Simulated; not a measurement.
Consider PtS2 (1T sheet).

The cell holds 3 atoms: 1 Pt and 2 S. Cell: a = 3.536 Å, b = 3.536 Å, c = 29.688 Å, α = 90.0°, β = 90.0°, γ = 120.0°. Vacuum lies along c.

```xyz
3
Lattice="0.0000 2.5003 2.5003 2.5003 -2.5003 0.0000 17.1403 17.1403 -17.1403" Properties=species:S:1:pos:R:3
Pt    5.4686    5.4686   -5.4686
S     7.8381    5.3378   -5.3378
S     5.5995    5.5995   -3.0992
```

The structure was relaxed with PBEsol. The structure was generated from a model, not taken from a measurement. The runs that relaxed it are not among those shown. The program's search for lower electronic states was switched off, so nothing shows that the state found is the lowest. Spin-orbit coupling is left out unless a run names it. PAW set soft_2, made with PBE.

A constrained-RPA run (non-magnetic PBEsol; Pt t2g + anion p, bands v9 to v1, 6×6×1 mesh, medium accuracy) builds 9 functions on bands 6.6 eV wide, with 18.0 electrons in the window. The bare on-site interaction is 15.1 eV and the bare J 0.63 eV.

What U and J survive the screening?

On the Pt t2g shell, U = 3.55 eV (23 % of the bare value), U′ = 2.64 eV, J = 0.44 eV.

The parent state is non-magnetic and the interaction static (zero frequency); U depends on the window and the orbitals, so it belongs to this model alone. Spin-orbit coupling, which is strong for atoms this heavy, is left out. A window that holds the anion p bands defines a model with explicit ligands; its U belongs to that model and is not the U of DFT+U.

The run (SCF and constrained RPA, PBEsol, PtS2, 3 atoms, k-mesh 12×12×1, cutoff 420 eV, screening k-mesh 6×6×1) took 5.5 min on 4 threads of Arm Neoverse V1, shared host.

[Paths, hosts, dates, memory and timing lines, banners, echoed tables and standing remarks are left out of the program output.]

[Logs are printed without paths, hosts, clocks, repeated set-up lines and the standing remarks that a program may print on its own settings, such as how far it seeks lower states.]

[Runs of the session that timed out or met a known fault of the program may be left out.]

[Hosts, paths, dates, database ids (printed as entryN), source tags and the programs' standing remarks are cut or masked in the printed files.]
